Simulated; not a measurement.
# YI3 monolayer in a perpendicular field, part 2 of 2

Wanted: the out-of-plane response of the YI3 monolayer. A positive field points along +c.

Plane-wave DFT, PBE-D3(BJ), built-in PAW (set soft_1); PAW set soft_1.

So far. Step 2 (Relaxing the slab): The lattice constant a goes from 8.093 to 7.473 Å.

## Step 3: Atoms held, field 0

A sawtooth potential applies the field, turning back in the middle of the vacuum. With the dipole correction the typed value is the field outside the slab. The induced dipole is small, so the SCF threshold is tight.

The cell differs from the one that the last finished run ended in (c 38.390 → 21.521 Å).

Contents of input.yaml:

```yaml
crystal:
  lattice:
    - [7.4728595049, 0.0, 0.0]
    - [-3.7364297524, 6.4716861701, 0.0]
    - [0.0, 0.0, 21.5205009546]
  atoms:
    - { symbol: I, position: [0.6578245496, 0.0, 0.4182058782] }
    - { symbol: I, position: [0.0, 0.6578245496, 0.4182058782] }
    - { symbol: I, position: [0.3421754504, 0.3421754504, 0.4182058782] }
    - { symbol: "Y", position: [0.3333333333, 0.6666666667, 0.5] }
    - { symbol: "Y", position: [0.6666666667, 0.3333333333, 0.5] }
    - { symbol: I, position: [0.3421754504, 0.0, 0.5817941218] }
    - { symbol: I, position: [0.0, 0.3421754504, 0.5817941218] }
    - { symbol: I, position: [0.6578245496, 0.6578245496, 0.5817941218] }
kpoints:
  mp_grid: { grid: [6, 6, 1] }
  band_path:
    path: [[0, 0, 0], [0.5, 0, 0], [0.33333333, 0.33333333, 0], [0, 0, 0]]
    npoints: 16
hamiltonian:
  xc: pbe
  dispersion: d3bj
  pseudopotentials: { kind: paw, paw: { folder: soft_1 } }
scf:
  occupations: { method: fermi_dirac, width: 0.02585 }
  convergence: { dr2_threshold: 1.0e-10 }
efield:
  axis: 3
  dipole_correction: true
  ramp_position: 0.97
  ramp_width: 0.06
  amplitude: 0
output:
  dos: { projected: true, e_range: [-6, 5] }
  write_potential: true
  write_density: true
  volumetric_format: npy
  elf: true
```

Command:

```bash
$ dft run input.yaml --threads 4 --pin off --max-ram 6144MiB --backend cpu --events-out ev --progress --plain --runs-dir out
```

Numbers of over 12 decimals in the logs are rounded to 6 here.

The log of the run:

```text
[...]
Crystal: 8 atoms, lattice volume = 1040.774 Å³
Basis set: ecut = 420 eV, 20303 PW (Γ)
Bands: 75, of which v1, the nominal top of the filled ones, is band 62 counted from 1 (61 counted from 0)
Symmetry: 6 space group operations
k-points: 7 of 36 (time reversal used)
[...]
SCF iter   1: F=—  HF=-52788.948485 eV  |F-HF|=—  |Δ(HF+E_count)|=         —  Δρ=9.44e-3  dr2=1.54e0  ethr=1.25e-3  p=0.000 e·Å  D=2.56e-14 V/Å  ΔV_dip=-0.00 eV  dr2_dipole=1.38e-11  V_vac-E_F(+/−)=5.52/5.52 eV  ⟨swp⟩=2.3  Hψ=2925  notcnv=0
efield: sawtooth ramp at fractional position 0.9700 (set: `efield.ramp_position`, or a place that a band, a saddle search or an elastic batch's reference lends), width 0.0600; the density the first Hamiltonian is built on has a dipole p = 0.000 e·Å; the dipole correction subtracts the counter field D = 2.56e-14 V/Å, which shifts the + side's vacuum level by -0.00 eV against the − side's; the planar-averaged density in the ramp window peaks in size at 1.9e-6 e/Å³
[...]
SCF iter   2: F=—  HF=-52788.641926 eV  |F-HF|=—  |Δ(HF+E_count)|=   3.07e-1  Δρ=4.52e-3  dr2=2.14e-1  ethr=1.24e-3  p=0.000 e·Å  D=5.70e-7 V/Å  ΔV_dip=-0.00 eV  dr2_dipole=8.41e-12  V_vac-E_F(+/−)=5.26/5.26 eV  ⟨swp⟩=3.3  Hψ=912  notcnv=0  defer=6
[...]
SCF iter  12: F=-52788.667049 eV  HF=-52788.667049 eV  |F-HF|=5.09e-11  |Δ(HF+E_count)|=  9.46e-11  Δρ=2.43e-8  dr2=6.39e-12  ethr=1.00e-12  p=0.000 e·Å  D=4.41e-8 V/Å  ΔV_dip=-0.00 eV  dr2_dipole=1.56e-13  V_vac-E_F(+/−)=5.03/5.03 eV  ⟨swp⟩=2.0  Hψ=1473  notcnv=0
SCF 1 converged in 12 iterations: F = -52788.667049 eV  dr2 = 6.39e-12
[...]
NSCF: frozen V_eff on 49 k-points
efield: sawtooth ramp at fractional position 0.9700 (kept from the solve that this one continues, or follows in the run), width 0.0600; the density the first Hamiltonian is built on has a dipole p = 0.000 e·Å; the dipole correction subtracts the counter field D = 4.41e-8 V/Å, which shifts the + side's vacuum level by -0.00 eV against the − side's; the planar-averaged density in the ramp window peaks in size at 1.9e-6 e/Å³
WARN: The output density's exchange-correlation potential varies sharply where the density is thin. Do not read a vacuum level from v_tot or v_xc, or from such a field of the output density. On a cell that repeats whose density bears no net charge and no dipole along the vacuum's axis use v_es (v_loc + v_h of the components); under efield.dipole_correction with no amplitude use v_es + v_field, which holds any externa [...]
SCF converged after 12 iterations
Free energy (F): -52788.667049 eV
[...]
Internal energy: -52788.667049 eV  (E = F + TS)
E sigma→0 (E₀):  -52788.667049 eV
Fermi energy:    -1.482578 eV
Dipole field:    D = -0.000000 V/Å  (p = -0.000001 e·Å, saw-weighted, corrected)
Work function:   Φ+ = 5.0257 eV   Φ− = 5.0257 eV
Levels:          The Fermi level and band energies are counted from a zero that moves with the ramp; work functions are not
[...]
--- Band table (eV; the first three rows and the last of 7) ---
  k-point 0: bands = [... 58 lower, -3.1647, -3.1647, -2.9004, -2.9004, 0.4598, 0.4798, 0.4798, 0.6958, ... 9 higher]
  k-point 1: bands = [... 58 lower, -3.2293, -3.1836, -3.1602, -2.9627, 0.3506, 0.3911, 0.4677, 0.8666, ... 9 higher]
  k-point 2: bands = [... 58 lower, -3.5035, -3.2525, -3.2037, -3.0408, 0.1024, 0.2535, 0.4390, 0.8880, ... 9 higher]
  k-point 6: bands = [... 58 lower, -3.3759, -3.3759, -3.1613, -3.1613, 0.0232, 0.0232, 0.1778, 1.0442, ... 9 higher]
```

Run time: 52 s. Hardware: 4 threads of Arm Neoverse V2, shared host; peak memory 3.1 GiB; 3.5 min of CPU time.

This step gave:

- dipole along the normal: -1.08e-6 e·Å
- gap along the path: 2.847 eV
- smallest direct gap along the path: 2.978 eV
- ionisation energy, upper face: 6.444 eV
- electron affinity, upper face: 3.597 eV
- gap, the smaller of path and mesh: 2.847 eV

Running mean over a fixed 2.5 Å (it still follows the layers) of the planar mean; the ramp of the sawtooth is left out. Electron's electrostatic potential energy less the Fermi level against z:

| z (Å) | electron's electrostatic potential energy less the Fermi level (eV) |
| --- | --- |
| 3.0 | 5.03 |
| 3.5 | 5.03 |
| 4.0 | 5.03 |
| 4.5 | 5.03 |
| 5.0 | 5.02 |
| 5.5 | 5.02 |
| 6.0 | 4.99 |
| 6.5 | 4.85 |
| 7.0 | 4.24 |
| 7.5 | 2.64 |
| 8.0 | 0.772 |
| 8.5 | -1.05 |
| 9.0 | -2.39 |
| 9.5 | -3.60 |
| 10.0 | -3.80 |
| 10.5 | -3.39 |
| 11.0 | -3.38 |
| 11.5 | -3.79 |
| 12.0 | -3.63 |
| 12.5 | -2.44 |
| 13.0 | -1.12 |
| 13.5 | 0.692 |
| 14.0 | 2.57 |
| 14.5 | 4.20 |
| 15.0 | 4.84 |
| 15.5 | 4.99 |
| 16.0 | 5.02 |
| 16.5 | 5.02 |
| 17.0 | 5.03 |
| 17.5 | 5.03 |
| 18.0 | 5.03 |
| 18.5 | 5.03 |

The density of states has structure finer than the step of the table below, so its rows give means over 0.2 eV, whole bins alone (the curve runs from -6 to 3.4 eV). Peaks (eV: height): -4.07: 34.7, -3.41: 86.0, -3.02: 31.3, -2.77: 27.4, -2.33: 30.6, -1.70: 49.4, 1.50: 39.8.

The density of states by energy, zero at the Fermi level of the run, which the smearing sets inside the gap; means over each step:

| energy (eV) | density of states (states/eV a cell) |
| --- | --- |
| -4.4 | 0 |
| -4.2 | 2.30 |
| -4.0 | 9.91 |
| -3.8 | 8.66 |
| -3.6 | 0.168 |
| -3.4 | 35.6 |
| -3.2 | 12.2 |
| -3.0 | 15.2 |
| -2.8 | 17.5 |
| -2.6 | 5.93 |
| -2.4 | 16.4 |
| -2.2 | 11.8 |
| -2.0 | 12.9 |
| -1.8 | 16.9 |
| -1.6 | 13.4 |
| -1.4 | 1.31 |
| -1.2 | 0 |
| -1.0 | 0 |
| -0.8 | 0 |
| -0.6 | 0 |
| -0.4 | 0 |
| -0.2 | 0 |
| 0.0 | 0 |
| 0.2 | 0 |
| 0.4 | 0 |
| 0.6 | 0 |
| 0.8 | 0 |
| 1.0 | 0 |
| 1.2 | 0 |
| 1.4 | 3.92 |
| 1.6 | 12.4 |
| 1.8 | 13.2 |
| 2.0 | 3.08 |
| 2.2 | 0.429 |
| 2.4 | 11.6 |
| 2.6 | 13.0 |
| 2.8 | 3.81 |
| 3.0 | 0 |
| 3.2 | 0.0101 |

Projected DOS per atom over height of the atomic layer and energy from the Fermi level. Layers: I3 Y2 I3 from below.

Ten even steps from '_' (0.00 states/eV) to '@' (3.91 states/eV), each cell a mean:
```
__::__
__++__
__@@__
__##__
__##__
______
______
______
______
______
______
::__::
**__**
++..++
++--++
++::++
::..::
::..::
______
______
______
______
```
Columns: height of the atomic layer (Å) from 9 to 12.5; rows upwards: energy from the Fermi level (eV) from -5.96 to 3.4.

Electronic bands along the path, in eV, zero at the Fermi level of the run, which the smearing sets inside the gap:

| point | band 59 | band 60 | band 61 | band 62 | band 63 | band 64 | band 65 | band 66 |
| --- | --- | --- | --- | --- | --- | --- | --- | --- |
| Γ | -1.68 | -1.68 | -1.42 | -1.42 | 1.94 | 1.96 | 1.96 | 2.18 |
| halfway | -1.97 | -1.74 | -1.72 | -1.53 | 1.72 | 1.80 | 1.94 | 2.39 |
| M | -2.00 | -1.80 | -1.74 | -1.55 | 1.43 | 1.68 | 1.90 | 2.34 |
| halfway | -1.93 | -1.86 | -1.69 | -1.61 | 1.46 | 1.59 | 1.78 | 2.44 |
| K | -1.89 | -1.89 | -1.68 | -1.68 | 1.51 | 1.51 | 1.66 | 2.53 |
| halfway | -1.84 | -1.77 | -1.73 | -1.58 | 1.71 | 1.72 | 1.87 | 2.42 |
| Γ | -1.68 | -1.68 | -1.42 | -1.42 | 1.94 | 1.96 | 1.96 | 2.18 |

Valence density in the ca plane at fractional y = 0.333, with atoms of I and Y within 0.2 Å of it. It is the smooth field of the valence electrons, not physical close to the nuclei.

Ten steps, logarithmic in the rise over the least value, from '0' (0 e/Å³) to '9' (12 e/Å³), each cell a mean:
```
00000000000000000000000001248997421000000000
00000000000000000000000001235775310000000000
00000000000000000000000011233433210000000000
00000000000000000000001223222221100000000000
00000000000000000000012455421110000000000000
00000000000000000000013677641000000000000000
00000000000000000000014677641000000000000000
00000000000000000000013677631000000000000000
00000000000000000001112455421000000000000000
00000000000000000122222222110000000000000000
00000000000000001234433211000000000000000000
00000000000000001357863210000000000000000000
00000000000000002479984310000000000000000000
00000000000000002479984210000000000000000000
00000000000000001357863210000000000000000000
00000000000000001234432110001110000000000000
00000000000000000112221100112222100000000000
00000000000000000001110001134443210000000000
00000000000000000000000001236886320000000000
00000000000000000000000001248997421000000000
```
Columns run along c (16.0 Å, from fractional 0.09 to 0.83 of the cell), rows up along a (7.5 Å). Atoms in or near the plane, at fractional coordinates: I at (0.42, 0.34), Y at (0.50, 0.67), I at (0.58, 0.00).

ELF in the ca plane at fractional y = 0.333, with atoms of I and Y within 0.2 Å of it. It is the smooth field of the valence electrons, not physical close to the nuclei.

Values, 11 rows by 16 columns, each cell a mean:
```
0.00 0.00 0.00 0.00 0.00 0.00 0.02 0.04 0.07 0.61 0.39 0.53 0.68 0.17 0.01 0.00
0.00 0.00 0.00 0.00 0.00 0.01 0.03 0.08 0.06 0.32 0.69 0.72 0.49 0.08 0.00 0.00
0.00 0.00 0.00 0.00 0.00 0.01 0.03 0.06 0.51 0.65 0.29 0.33 0.09 0.01 0.00 0.00
0.00 0.00 0.00 0.00 0.00 0.00 0.02 0.05 0.71 0.73 0.13 0.03 0.01 0.00 0.00 0.00
0.00 0.00 0.00 0.00 0.00 0.06 0.26 0.30 0.56 0.66 0.08 0.04 0.01 0.00 0.00 0.00
0.00 0.00 0.00 0.00 0.04 0.37 0.71 0.70 0.41 0.09 0.08 0.04 0.01 0.00 0.00 0.00
0.00 0.00 0.00 0.00 0.10 0.59 0.63 0.35 0.65 0.13 0.04 0.02 0.01 0.00 0.00 0.00
0.00 0.00 0.00 0.00 0.11 0.60 0.60 0.32 0.65 0.14 0.03 0.02 0.00 0.00 0.00 0.00
0.00 0.00 0.00 0.00 0.05 0.43 0.72 0.63 0.60 0.15 0.46 0.40 0.13 0.01 0.00 0.00
0.00 0.00 0.00 0.00 0.01 0.10 0.39 0.51 0.22 0.47 0.67 0.71 0.52 0.08 0.00 0.00
0.00 0.00 0.00 0.00 0.00 0.00 0.02 0.04 0.07 0.63 0.38 0.50 0.69 0.17 0.01 0.00
```
Columns run along c (16.0 Å, from fractional 0.09 to 0.83 of the cell), rows up along a (7.5 Å). Atoms in or near the plane, at fractional coordinates: I at (0.42, 0.34), Y at (0.50, 0.67), I at (0.58, 0.00).

Electrostatic potential energy in the ca plane at fractional y = 0.333, with atoms of I and Y within 0.2 Å of it. With pseudopotentials it is smooth inside the atoms' cores, unlike the true potential.

Ten even steps from '0' (-39 eV) to '9' (4 eV), each cell a mean:
```
99999999999999999999999999821650489999999999
99999999999999999999999999851001799999999999
99999999999999999999999888886457899999999999
99999999999999999999988655688889999999999999
99999999999999999999986200268999999999999999
99999999999999999999874000037899999999999999
99999999999999999999873000027899999999999999
99999999999999999999874000047899999999999999
99999999999999999999986311368999999999999999
99999999999999999998888766789999999999999999
99999999999999999863357888899999999999999999
99999999999999999611104899999999999999999999
99999999999999998405722799999999999999999999
99999999999999998405712799999999999999999999
99999999999999999610105899999999999999999999
99999999999999999864358999999999999999999999
99999999999999999998889999998888999999999999
99999999999999999999999999974225899999999999
99999999999999999999999999840210599999999999
99999999999999999999999999822761389999999999
```
Columns run along c (16.0 Å, from fractional 0.09 to 0.83 of the cell; values clipped at the 3rd and 97th percentile), rows up along a (7.5 Å). Atoms in or near the plane, at fractional coordinates: I at (0.42, 0.34), Y at (0.50, 0.67), I at (0.58, 0.00).

The gap is 2.85 eV, with the valence edge 6.44 eV and the conduction edge 3.60 eV under the upper vacuum level. Spin-orbit coupling, left out in this run, matters for the bands of elements this heavy.

## Step 4: Atoms held, field 0.1 V/Å

input.yaml, as its differences from that of step 3:

```diff
@@ -29,7 +29,6 @@
   dipole_correction: true
-  ramp_position: 0.97
-  ramp_width: 0.06
-  amplitude: 0
+  ramp_position: 0.9303
+  ramp_width: 0.1394
+  amplitude: 0.1
 output:
-  dos: { projected: true, e_range: [-6, 5] }
   write_potential: true
@@ -37,2 +36 @@
   volumetric_format: npy
-  elf: true
```

The log of the run:

```text
[...]
Crystal: 8 atoms, lattice volume = 1040.774 Å³
Basis set: ecut = 420 eV, 20303 PW (Γ)
Bands: 75, of which v1, the nominal top of the filled ones, is band 62 counted from 1 (61 counted from 0)
Symmetry: 6 space group operations
k-points: 7 of 36 (time reversal used)
[...]
k-point 0: bands = [... 58 lower, -3.1660, -3.1660, -2.8994, -2.8994, 0.4592, 0.4794, 0.4794, 0.6954, ... 9 higher]
  k-point 1: bands = [... 58 lower, -3.2317, -3.1893, -3.1539, -2.9616, 0.3502, 0.3906, 0.4673, 0.8661, ... 9 higher]
  k-point 2: bands = [... 58 lower, -3.5031, -3.2529, -3.2035, -3.0397, 0.1019, 0.2530, 0.4385, 0.8875, ... 9 higher]
  k-point 6: bands = [... 58 lower, -3.3785, -3.3785, -3.1593, -3.1593, 0.0228, 0.0228, 0.1774, 1.0438, ... 9 higher]
[key lines of the parts left out:]
SCF converged after 11 iterations
Free energy (F): -52788.674160 eV
Fermi energy:    -1.482308 eV
Dipole field:    D = 0.024726 V/Å  (p = 0.142217 e·Å, saw-weighted, corrected)
```

It took 51 s on 4 threads; peak memory 2.9 GiB.

The dipole is 0.142 e·Å, and the gap 2.845 eV.

## Step 5: Single point, field -0.1 V/Å

input.yaml, as its differences from that of step 4:

```diff
@@ -31,3 +31,3 @@
   ramp_width: 0.1394
-  amplitude: 0.1
+  amplitude: -0.1
 output:
```

The log of the run:

```text
[...]
Crystal: 8 atoms, lattice volume = 1040.774 Å³
Basis set: ecut = 420 eV, 20303 PW (Γ)
Bands: 75, of which v1, the nominal top of the filled ones, is band 62 counted from 1 (61 counted from 0)
Symmetry: 6 space group operations
k-points: 7 of 36 (time reversal used)
[...]
k-point 0: bands = [... 58 lower, -3.1660, -3.1660, -2.8994, -2.8994, 0.4592, 0.4794, 0.4794, 0.6954, ... 9 higher]
  k-point 1: bands = [... 58 lower, -3.2317, -3.1893, -3.1539, -2.9616, 0.3502, 0.3906, 0.4673, 0.8661, ... 9 higher]
  k-point 2: bands = [... 58 lower, -3.5031, -3.2529, -3.2035, -3.0397, 0.1019, 0.2530, 0.4385, 0.8875, ... 9 higher]
  k-point 6: bands = [... 58 lower, -3.3785, -3.3785, -3.1593, -3.1593, 0.0228, 0.0228, 0.1774, 1.0438, ... 9 higher]
[key lines of the parts left out:]
SCF converged after 11 iterations
Free energy (F): -52788.674160 eV
Fermi energy:    -1.482308 eV
Dipole field:    D = -0.024726 V/Å  (p = -0.142217 e·Å, saw-weighted, corrected)
```

Wall time 51 s (4 threads); peak memory 2.9 GiB.

The dipole is -0.142 e·Å, and the gap 2.845 eV.

## Step 6: Response, atoms held

This step: plane-wave DFT, PBE-D3(BJ), built-in PAW (set soft_1); response to a field along the normal, atoms held; PAW set soft_1.

The dipoles give the slope, and the difference of two potentials shows where the field is screened.

This step gave:

* equivalent conductor thickness p/(ε₀AE): 5.321 Å
* distance between the outer atoms: 3.521 Å

Dipole of the cell against applied field:

| applied field (V/Å) | dipole of the cell (e·Å) |
| --- | --- |
| -0.1000 | -0.142 |
| 0.0000 | -1.1e-6 |
| 0.1000 | 0.142 |

Local field over the applied field, running mean. From the potentials at -0.1 and 0.1 V/Å; running mean over 2.5 Å. Table of local field over applied field by z:

z (Å), local field over applied field and a bar from the least value:
```
     4.04      1.000 ##############################
     4.33      0.999 ##############################
     4.78      0.997 ##############################
     5.08      0.995 ##############################
     5.53      0.986 ##############################
     5.83      0.974 #############################
     6.28      0.936 ############################
     6.58      0.890 ##########################
     6.87      0.823 ########################
     7.32      0.690 ###################
     7.62      0.590 ###############
     8.07      0.435 ##########
     8.37      0.337 #######
     8.82      0.219 ##
     9.12      0.172 #
     9.42      0.153 
     9.86      0.157 
    10.16      0.166 
    10.61      0.173 #
    10.91      0.173 #
    11.36      0.166 
    11.66      0.157 
    12.11      0.153 
    12.40      0.172 #
    12.70      0.219 ##
    13.15      0.337 #######
    13.45      0.435 ##########
    13.90      0.590 ###############
    14.20      0.690 ###################
    14.65      0.823 ########################
    14.94      0.890 ##########################
    15.24      0.936 ############################
    15.69      0.974 #############################
    15.99      0.986 ##############################
    16.44      0.995 ##############################
    16.74      0.997 ##############################
    17.19      0.999 ##############################
    17.49      1.000 ##############################
```

Electrons, planar mean, per unit field. Table of induced electron density by z:

| z (Å) | induced electron density (e/Å³ per V/Å) |
| --- | --- |
| 4.04 | 1.5e-6 |
| 4.33 | 3.2e-6 |
| 4.78 | 9.9e-6 |
| 5.08 | 2.0e-5 |
| 5.53 | 5.9e-5 |
| 5.83 | 1.2e-4 |
| 6.28 | 3.1e-4 |
| 6.58 | 5.7e-4 |
| 6.87 | 0.00101 |
| 7.32 | 0.00214 |
| 7.62 | 0.00303 |
| 8.07 | 0.00320 |
| 8.37 | 0.00199 |
| 8.82 | 0.00108 |
| 9.12 | 4.0e-4 |
| 9.42 | -1.1e-4 |
| 9.86 | -0.00108 |
| 10.16 | -0.00138 |
| 10.61 | -4.1e-4 |
| 10.91 | 4.1e-4 |
| 11.36 | 0.00138 |
| 11.66 | 0.00108 |
| 12.11 | 1.1e-4 |
| 12.40 | -4.0e-4 |
| 12.70 | -0.00108 |
| 13.15 | -0.00199 |
| 13.45 | -0.00320 |
| 13.90 | -0.00303 |
| 14.20 | -0.00214 |
| 14.65 | -0.00101 |
| 14.94 | -5.7e-4 |
| 15.24 | -3.1e-4 |
| 15.69 | -1.2e-4 |
| 15.99 | -5.9e-5 |
| 16.44 | -2.0e-5 |
| 16.74 | -9.9e-6 |
| 17.19 | -3.2e-6 |
| 17.49 | -1.5e-6 |

The smaller of the gaps on the path and on the k-mesh, counted as 0 under 0.03 eV. The gap stays at 2.85 eV for applied field from -0.1 to 0.1 V/Å.

By hand: between -0.1 and 0.1 V/Å the dipole changes by 0.2844 e·Å, a slope of 1.422 e·Å²/V. A perfect conductor of thickness t has p = ε₀AEt, so t = 180.95 × 1.422 / 48.362 = 5.32 Å (e/ε₀ = 180.95 V·Å, A in Å²).

The induced dipole is that of a conductor 5.32 Å thick.

## Step 7: Results

- gap without field: 2.85 eV
- ionisation energy, upper face: 6.44 eV
- electron affinity, upper face: 3.60 eV
- equivalent conductor thickness, atoms held: 5.32 Å

What this shows: The induced dipole equals that of a perfect conductor 5.32 Å thick, while the outer atoms lie 3.52 Å apart; an out-of-plane ε follows only once a thickness t is chosen, by 1 − 1/ε = 5.32 Å / t. The gap stays within 0.01 eV of 2.85 eV over the fields run, up to 0.1 V/Å in size. Semilocal functionals give gaps that are too small, and excitons are not included. Spin-orbit coupling is left out, which matters for the bands of elements this heavy.

[Logs are printed without paths, hosts, clocks, repeated set-up lines and the standing remarks that a program may print on its own settings, such as how far it seeks lower states.]

[Hosts, paths, dates, database ids (printed as entryN), source tags and the programs' standing remarks are cut or masked in the printed files.]

[Maps of the electrostatic potential energy from the program leave out the sawtooth potential of an applied field or a dipole correction, so their vacuum need not be flat; planar profiles and work functions include it.]

[The density of states shown here was stored with 400 of the rows of the run's finer table, so its peaks can read low, often by over a quarter, or be missed, and its means over a window can be off by a tenth or more.]
